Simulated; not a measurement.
## CdO monolayer under uniaxial strain along the armchair direction, normal to a, with the width clamped

Wanted: the shifts of the zone-centre modes of CdO monolayer with strain.

Calculated with an electronic-structure code; DFT LDA, scalar-relativistic, plane waves, PAW; PAW set soft_1.

Most raw output is cut from this account.

**1. The structure**

The cell holds 2 atoms: 1 Cd and 1 O. Its edges and angles: a = 3.660 Å, b = 3.660 Å, c = 23.800 Å, α = 90.0°, β = 90.0°, γ = 120.0°. Vacuum lies along c. The height across the vacuum is the one that the program set for its solve, not the one typed.

**2. Bringing the structure to rest**

Harmonic phonons are second derivatives at a point where the forces vanish, and they are wanted at zero stress, so atoms and cell are relaxed first. The program lengthens the typed cell of 20.0 Å along the normal to 23.8 Å, as its cut-off of the electrostatics needs, and moves no atom.

Contents of input.yaml:

```yaml
crystal:
  lattice:
    - [3.66, 0.0, 0.0]
    - [-1.83, 3.16965, 0.0]
    - [0.0, 0.0, 20.0]
  atoms:
    - { symbol: Cd, position: [0.333333, 0.666667, 0.5] }
    - { symbol: O, position: [0.666667, 0.333333, 0.5] }
  periodic: [true, true, false]
kpoints:
  mp_grid: { grid: [9, 9, 1] }
hamiltonian:
  xc: lda
  pseudopotentials: { kind: paw, paw: { folder: soft_1 }, xc_functional: pbe }
scf:
  occupations: { method: gaussian, width: 0.02 }
output:
  forces: true
  stress: true
  eigenvalues: true
  write_density: true
  write_potential: true
  elf: true
  volumetric_format: npy
relax:
  adjacent_minimum: "off"
  f_tol: 0.005
  max_steps: 80
  cell: { stress_2d_tol: 0.02 }
```

Command:

```sh
$ dft run input.yaml --threads 4 --pin off --max-ram 16384MiB --backend cpu --events-out ev --progress --plain --runs-dir out
```

Run time: 12 s. Hardware: 4 threads of Arm Neoverse V1, shared host; peak memory 0.49 GiB.

The steps of the relaxation:

| step | energy less that of the first step (eV) | largest force component (eV/Å) | volume (Å³) |
| --- | --- | --- | --- |
| 1 | 0.0000 | 0.0000 | 276.10 |
| 2 | -0.0468 | 0.0000 | 267.35 |
| 3 | -0.0532 | 0.0000 | 262.77 |
| 4 | -0.0531 | 0.0000 | 263.29 |
| 5* | -0.0508 | 0.0000 | 263.29 |
| 6 | -0.0509 | 0.0000 | 263.14 |
| 7* | -0.0509 | 0.0000 | 263.14 |

Relaxation steps marked * repeat the geometry before them on a plane-wave basis chosen anew for their cell, so energy and pressure can jump there.

The run keeps the 12 symmetry operations that it works with, so distortions that break them were not tested.

```
cell as run  before  after  change
      a (Å)   3.660  3.573  -2.4 %
      b (Å)   3.660  3.573  -2.4 %
```

The relaxed structure:

```xyz
2
Lattice="3.5731 0.0000 0.0000 -1.7865 3.0944 0.0000 0.0000 0.0000 23.8000" Properties=species:S:1:pos:R:3
Cd    0.0000    2.0629   10.0000
O     1.7865    1.0315   10.0000
```

Numbers from this step:

```yaml
gap_on_the_k_mesh: 0.6929 eV
area_per_atom: 5.528 Å²
```

ELF in the ab plane at fractional z = 0.420, with atoms of Cd and O within 0.2 Å of it. It is the smooth field of the valence electrons, not physical close to the nuclei.

Ten even steps from '0' (0.02) to '9' (0.94), each cell a mean:
```
00011222211000
00123343321000
01235664321000
12358984311221
12479973213543
12478742246764
12455421578874
12333215876784
12221148744774
11111377545873
01112578777752
00013578887521
00012355553210
00011112111100
```
Columns run along a (3.6 Å), rows up along b (3.6 Å). Atoms in or near the plane, at fractional coordinates: Cd at (0.33, 0.67), O at (0.67, 0.33).

Electrostatic potential energy in the ab plane at fractional z = 0.420, with atoms of Cd and O within 0.2 Å of it. With pseudopotentials it is smooth inside the atoms' cores, unlike the true potential.

Ten even steps from '0' (-44 eV) to '9' (-1 eV), each cell a mean:
```
99986544578999
99864333468999
98642223468999
96421013479999
85310013589999
74311134788889
64322346753358
75434577300148
86556884000158
98889982000279
99999971002799
99999984347999
99999987789999
99999877789999
```
Columns run along a (3.6 Å; values clipped at the 3rd and 97th percentile), rows up along b (3.6 Å). Atoms in or near the plane, at fractional coordinates: Cd at (0.33, 0.67), O at (0.67, 0.33).

Valence density in the ab plane at fractional z = 0.420, with atoms of Cd and O within 0.2 Å of it. It is the smooth field of the valence electrons, not physical close to the nuclei.

Ten even steps from '_' (0 e/Å³) to '@' (23 e/Å³), each cell a mean:
```
____________________________
________....::..____________
______..--++++::..__________
____..--##@@##::____________
____::**@@@@++..____________
____::**##**--______________
____::----::________________
____....__________..::..____
________________..--::..____
______________..::--::..____
______________........______
____________________________
____________________________
____________________________
```
Columns run along a (3.6 Å), rows up along b (3.6 Å). Atoms in or near the plane, at fractional coordinates: Cd at (0.33, 0.67), O at (0.67, 0.33).

**3. Tight relaxation**

Phonons need small forces and stress, so the relaxation is finished with tight tolerances on 9×9×1 k points.

input.yaml, the sections that differ from step 2:

```yaml
crystal:
  lattice:
    - [3.5730685028, 0.0, 0.0]
    - [-1.7865342514, 3.0943680928, 0.0]
    - [0.0, 0.0, 23.8]
  atoms:
    - { symbol: Cd, position: [0.3333333333, 0.6666666667, 0.4201680672] }
    - { symbol: O, position: [0.6666666667, 0.3333333333, 0.4201680672] }
  periodic: [true, true, false]
scf:
  occupations: { method: fixed }
relax:
  adjacent_minimum: "off"
  f_tol: 0.001
  max_steps: 60
  cell: { stress_2d_tol: 0.002 }
# kpoints, hamiltonian, output: as in step 2
```

It took 3.9 s on 4 threads; peak memory 0.46 GiB.

Little changed from the start: no atom moved by 0.005 Å and no cell edge by 0.1 %.

Valence density in the ab plane at fractional z = 0.420, with atoms of Cd and O within 0.2 Å of it. It is the smooth field of the valence electrons, not physical close to the nuclei.

Ten even steps from '_' (0 e/Å³) to '@' (23 e/Å³), each cell a mean:
```
____________________________
________..::::..____________
______..==**++::..__________
____..==%%@@##::____________
____::**@@%%++..____________
____::++++==..______________
____..::::..______......____
________________..::::..____
______________..::--::..____
______________..::::..______
________________..__________
____________________________
____________________________
```
Columns run along a (3.6 Å), rows up along b (3.6 Å). Atoms in or near the plane, at fractional coordinates: Cd at (0.33, 0.67), O at (0.67, 0.33).

ELF in the ab plane at fractional z = 0.420, with atoms of Cd and O within 0.2 Å of it. It is the smooth field of the valence electrons, not physical close to the nuclei.

Ten even steps from '_' (0.02) to '@' (0.94), each cell a mean:
```
____......::::::::....______
__....::--====----::..______
....::--**####==--::........
..::--**@@@@%%==::....::--::
..::==##@@@@**--..::==++++--
..::==**##++--::--**##%%##==
..::--====--..--**%%##%%%%==
..::----::..--####++++##%%==
....::....--**%%**--++####--
........::++####****####++::
______..--++##%%%%%%##++--..
______..::==++****++==::..__
______......::::::......____
```
Columns run along a (3.6 Å), rows up along b (3.6 Å). Atoms in or near the plane, at fractional coordinates: Cd at (0.33, 0.67), O at (0.67, 0.33).

Electrostatic potential energy in the ab plane at fractional z = 0.420, with atoms of Cd and O within 0.2 Å of it. With pseudopotentials it is smooth inside the atoms' cores, unlike the true potential.

Ten even steps from '0' (-44 eV) to '9' (-1 eV), each cell a mean:
```
99986544578999
99854333468999
98532123468999
86420013479999
74310023689999
64321235776578
64333457621148
75445686100048
88778982000279
99999971001699
99999973236999
99999987789999
99999877789999
```
Columns run along a (3.6 Å; values clipped at the 3rd and 97th percentile), rows up along b (3.6 Å). Atoms in or near the plane, at fractional coordinates: Cd at (0.33, 0.67), O at (0.67, 0.33).

The forces vanish by symmetry, within the tolerances set.

**4. Modes at rest**

Phonons follow from the second derivative of the energy, found here by linear response.

The modes at rest are the reference of the series.

input.yaml, the sections that differ from step 3:

```yaml
crystal:
  lattice:
    - [3.5730685027, 0.0, 0.0]
    - [-1.7865342514, 3.0943680928, 0.0]
    - [0.0, 0.0, 23.8]
  atoms:
    - { symbol: Cd, position: [0.3333333333, 0.6666666667, 0.4201680672] }
    - { symbol: O, position: [0.6666666667, 0.3333333333, 0.4201680672] }
  periodic: [true, true, false]
output:
  eigenvalues: true
phonons:
  method: dfpt
# kpoints, hamiltonian, scf: as in step 3
# relax: removed
```

Elapsed: 16 s, on 4 threads; peak memory 0.7 GiB; 57 s of CPU time.

Numbers from this step:

```yaml
sum_rule_residual_before_enforcement: 3.25e-4 eV/Å²
point_group: -6m2
highest_optical_mode_at_the_zone_centre_no_lo_to_term: 453.9 cm⁻¹
lowest_optical_zone_centre_mode: 185.5 cm⁻¹
```

Without the LO-TO term. Patterns of degenerate modes are one choice out of their space. The modes at Γ (shares of kinetic energy by element, %):

```csv
mode,frequency (cm⁻¹),symmetry,Cd %,O %
1,0.0,acoustic,88,12
2,0.0,acoustic,88,12
3,0.0,acoustic,88,12
4,185.5,A2'',12,88
5,453.9,E',12,88
6,453.9,E',12,88
```

Displacements in mode 4 (185.5 cm⁻¹), the largest set to 1:
```
Cd1  0.00  0.00 -0.14
O2   0.00  0.00  1.00
```

Displacements in mode 5 (453.9 cm⁻¹), the largest set to 1:
```
Cd1  0.00 -0.14  0.00
O2   0.00  1.00  0.00
```

Before it was imposed, the acoustic sum rule was missed by 3.2e-4 eV/Å². Small misses are needed for a sound result but don't prove that mesh and cutoff are converged. The lowest optical mode is real, 186 cm⁻¹.

**5. Relaxation of a member: uniaxial strain of +5 % along the armchair direction, normal to a, with the width clamped**

The cell takes a uniaxial strain of +5 % along the armchair direction, normal to a, with the width clamped. The cell is held, and the atoms relax in it.

input.yaml, the sections that differ from step 4:

```yaml
crystal:
  lattice:
    - [3.5730685027, 0.0, 0.0]
    - [-1.7865342514, 3.2490864974, 0.0]
    - [0.0, 0.0, 23.8]
  atoms:
    - { symbol: Cd, position: [0.3370298093, 0.6740596185, 0.4201680672] }
    - { symbol: O, position: [0.6629701907, 0.3259403815, 0.4201680672] }
  periodic: [true, true, false]
scf:
  occupations: { method: gaussian, width: 0.02 }
output:
  forces: true
  stress: true
  eigenvalues: true
relax:
  adjacent_minimum: "off"
  f_tol: 0.001
  max_steps: 60
# kpoints, hamiltonian: as in step 4
# phonons: removed
```

Wall time 13 s (4 threads); peak memory 0.52 GiB.

Step by step:

| step | energy less that of the first step (eV) | largest force component (eV/Å) |
| --- | --- | --- |
| 1 | 0.0000 | 0.0817 |
| 2 | -0.0002 | 0.0509 |
| 3 | -0.0004 | 0.0015 |
| 4 | -0.0004 | 0.0015 |
| 5 | -0.0004 | 0.0000 |

Forces are held to the 4 operations that the run works with; a distortion that breaks them can't arise in this run.

This step gave:

| Item | Value |
| --- | --- |
| gap on the k-mesh | 0.6021 eV |
| area per atom | 5.805 Å² |

The largest force component left is 0.023 meV/Å.

**6. Zone-centre modes of the member: uniaxial strain of +5 % along the armchair direction, normal to a, with the width clamped**

The zone-centre modes follow for uniaxial strain of +5 % along the armchair direction, normal to a, with the width clamped.

input.yaml, the sections that differ from step 5:

```yaml
crystal:
  lattice:
    - [3.5730685027, 0.0, 0.0]
    - [-1.7865342514, 3.2490864974, 0.0]
    - [0.0, 0.0, 23.8]
  atoms:
    - { symbol: Cd, position: [0.337779902, 0.675559804, 0.4201680672] }
    - { symbol: O, position: [0.662220098, 0.324440196, 0.4201680672] }
  periodic: [true, true, false]
scf:
  occupations: { method: fixed }
output:
  eigenvalues: true
phonons:
  method: dfpt
# kpoints, hamiltonian: as in step 5
# relax: removed
```

The job ended after 23 s (4 threads; peak memory 0.75 GiB).

This step gave:

```yaml
sum_rule_residual_before_enforcement: 1.04e-4 eV/Å²
point_group: mm2
highest_optical_mode_at_the_zone_centre_no_lo_to_term: 408.8 cm⁻¹
lowest_optical_zone_centre_mode: 211.6 cm⁻¹
```

Without the LO-TO term. Patterns of degenerate modes are one choice out of their space. Modes at Γ, with each element's share of the kinetic energy:

```
mode  frequency (cm⁻¹)  symmetry  Cd %  O %
   1               0.0  acoustic    88   12
   2               0.0  acoustic    88   12
   3               0.0  acoustic    88   12
   4             211.6        B1    12   88
   5             360.0        B2    12   88
   6             408.8        A1    12   88
```

Displacements in mode 4 (211.6 cm⁻¹), the largest set to 1:
```
Cd1  0.00  0.00 -0.14
O2   0.00  0.00  1.00
```

Displacements in mode 6 (408.8 cm⁻¹), the largest set to 1:
```
Cd1  0.00 -0.14  0.00
O2   0.00  1.00  0.00
```

The lowest optical mode is real, 212 cm⁻¹, and the highest lies at 408.8 cm⁻¹.

Between step 4 and this run (strain 5 %) the value for the highest optical mode at the zone centre (no LO-TO term) moves from 454 cm⁻¹ to 409 cm⁻¹ (-10 %).

**7. Relaxation of a member: uniaxial strain of -3 % along the armchair direction, normal to a, with the width clamped**

The cell takes a uniaxial strain of -3 % along the armchair direction, normal to a, with the width clamped. The cell is held, and the atoms relax in it.

input.yaml, the sections that differ from step 6:

```yaml
crystal:
  lattice:
    - [3.5730685027, 0.0, 0.0]
    - [-1.7865342514, 3.0015370501, 0.0]
    - [0.0, 0.0, 23.8]
  atoms:
    - { symbol: Cd, position: [0.3310193889, 0.6620387777, 0.4201680672] }
    - { symbol: O, position: [0.6689806111, 0.3379612223, 0.4201680672] }
  periodic: [true, true, false]
scf:
  occupations: { method: gaussian, width: 0.02 }
output:
  forces: true
  stress: true
  eigenvalues: true
relax:
  adjacent_minimum: "off"
  f_tol: 0.001
  max_steps: 60
# kpoints, hamiltonian: as in step 6
# phonons: removed
```

Elapsed: 12 s, on 4 threads; peak memory 0.51 GiB; 46 s of CPU time.

The steps of the relaxation:

```csv
step,energy less that of the first step (eV),largest force component (eV/Å)
1,0.0000,0.1816
2,-0.0009,0.1075
3,-0.0014,0.0037
4,-0.0014,0.0037
5,-0.0014,0.0002
```

The run keeps the 4 symmetry operations that it works with, so distortions that break them were not tested.

Final coordinates:

```xyz
2
Lattice="3.5731 0.0000 0.0000 -1.7865 3.0015 0.0000 0.0000 0.0000 23.8000" Properties=species:S:1:pos:R:3
Cd    0.0000    1.9794   10.0000
O     1.7865    1.0222   10.0000
```

Numbers from this step:

| Item | Value |
| --- | --- |
| gap on the k-mesh | 0.5672 eV |
| area per atom | 5.362 Å² |

The largest force component left is 0.24 meV/Å.

**8. Modes of this member: uniaxial strain of -3 % along the armchair direction, normal to a, with the width clamped**

The zone-centre modes follow for uniaxial strain of -3 % along the armchair direction, normal to a, with the width clamped.

input.yaml, the sections that differ from step 7:

```yaml
crystal:
  lattice:
    - [3.5730685027, 0.0, 0.0]
    - [-1.7865342514, 3.0015370501, 0.0]
    - [0.0, 0.0, 23.8]
  atoms:
    - { symbol: Cd, position: [0.3297270462, 0.6594540923, 0.4201680672] }
    - { symbol: O, position: [0.6702729538, 0.3405459077, 0.4201680672] }
  periodic: [true, true, false]
scf:
  occupations: { method: fixed }
output:
  eigenvalues: true
phonons:
  method: dfpt
# kpoints, hamiltonian: as in step 7
# relax: removed
```

It took 20 s on 4 threads; peak memory 0.69 GiB.

This step gave:

```
gap on the k-mesh                                       : 0.5671 eV
sum-rule residual before enforcement                    : 5.32e-4 eV/Å²
highest optical mode at the zone centre (no LO-TO term) : 526.2 cm⁻¹
lowest optical zone-centre mode                         : 161.4 cm⁻¹
```

Without the LO-TO term. Patterns of degenerate modes are one choice out of their space. The modes at Γ (shares of kinetic energy by element, %):

```csv
mode,frequency (cm⁻¹),symmetry,Cd %,O %
1,0.0,acoustic,88,12
2,0.0,acoustic,88,12
3,0.0,acoustic,88,12
4,161.4,B1,12,88
5,466.1,A1,12,88
6,526.2,B2,12,88
```

Displacements in mode 4 (161.4 cm⁻¹), the largest set to 1:
```
Cd1  0.00  0.00 -0.14
O2   0.00  0.00  1.00
```

Displacements in mode 6 (526.2 cm⁻¹), the largest set to 1:
```
Cd1 -0.14  0.00  0.00
O2   1.00  0.00  0.00
```

The lowest optical mode is real, 161 cm⁻¹, and the highest lies at 526.2 cm⁻¹.

Between step 4 and this run (strain -3 %) the value for the highest optical mode at the zone centre (no LO-TO term) moves from 454 cm⁻¹ to 526 cm⁻¹ (+16 %).

**9. The series together**

The members are set side by side, also those not shown above.

Energies are extrapolated to zero smearing, and E0 is that at rest; the cell is clamped and the atoms are relaxed. State of the crystal along the series:

```
strain (%)  E - E0 (meV/atom)  gap on mesh (eV)
        -3              11.17            0.5672
        -2              4.974            0.6044
        -1              1.246            0.6474
         0                  0            0.6929
         1              1.275            0.6733
         2              4.964            0.6553
         3              11.12            0.6379
         4              19.63            0.6203
         5              30.47            0.6021
```

Optical modes are counted from below at rest and tracked from member to member by their patterns, and modes that stay within 0.3 cm⁻¹ of each other stand once; labels, where given, are those at rest, then, where named, those of the strained cell; the cell is clamped and the atoms are relaxed. Optical modes along the series:

| strain (%) | optical mode 1 A2'' (cm⁻¹) | optical mode 2 E' single part (cm⁻¹) | optical mode 3 E' to A1 single part (cm⁻¹) |
| --- | --- | --- | --- |
| -3 | 161.4 | 526.2 | 466.1 |
| -2 | 170.3 | 500.6 | 463.3 |
| -1 | 178.3 | 476.5 | 459.3 |
| 0 | 185.5 | 453.9 | 453.9 |
| 1 | 192 | 432.6 | 447.3 |
| 2 | 197.8 | 412.7 | 439.3 |
| 3 | 203 | 394 | 430.2 |
| 4 | 207.6 | 376.4 | 420 |
| 5 | 211.6 | 360 | 408.8 |

Value and slope at zero strain of a cubic (a lower polynomial where under five rows exist) through the rows within 2 % of rest. Slopes at rest:

```
                               mode  frequency (cm⁻¹)  shift per percent of strain (cm⁻¹)
                optical mode 1 A2''             185.5                                6.83
      optical mode 2 E' single part             453.9                              -21.98
optical mode 3 E' to A1 single part             453.9                               -5.96
```

**10. What came out**

```json
{
  "members": "9",
  "highest optical mode at the zone centre (no LO-TO term), at rest": "453.9 cm⁻¹",
  "optical mode 1 A2'', shift per percent": "6.83 cm⁻¹",
  "optical mode 2 E' single part, shift per percent": "-21.98 cm⁻¹",
  "optical mode 3 E' to A1 single part, shift per percent": "-5.96 cm⁻¹"
}
```

**Reading.** The strain lowers the symmetry: the level at 453.9 cm⁻¹ splits, into 360.0 and 408.8 cm⁻¹ at +5 %. Within 2 % of rest optical mode 3 E' to A1 single part bends away from a straight line, so a single slope holds only near rest. The fastest shift in the table of slopes is -22.0 cm⁻¹ for each percent (optical mode 2 E' single part). The width is clamped, so the contraction across the strain that a free sheet shows is left out. These are harmonic frequencies at zero temperature: anharmonic shifts, linewidths and thermal expansion are left out. The starting cell was built on a prototype and not taken from a measurement. The PAW files were made for PBE; the program adapts parts of them to the functional of the run, but their partial waves stay those of PBE, an approximation that was not tested in this session. Only the zone centre was solved, so an instability at another wavevector cannot show here. In a sheet the LO-TO splitting vanishes at the zone centre, so no such term is missing here.

[Logs are printed without paths, hosts, clocks, repeated set-up lines and the standing remarks that a program may print on its own settings, such as how far it seeks lower states.]

[Hosts, paths, dates, database ids (printed as entryN), source tags and the programs' standing remarks are cut or masked in the printed files.]
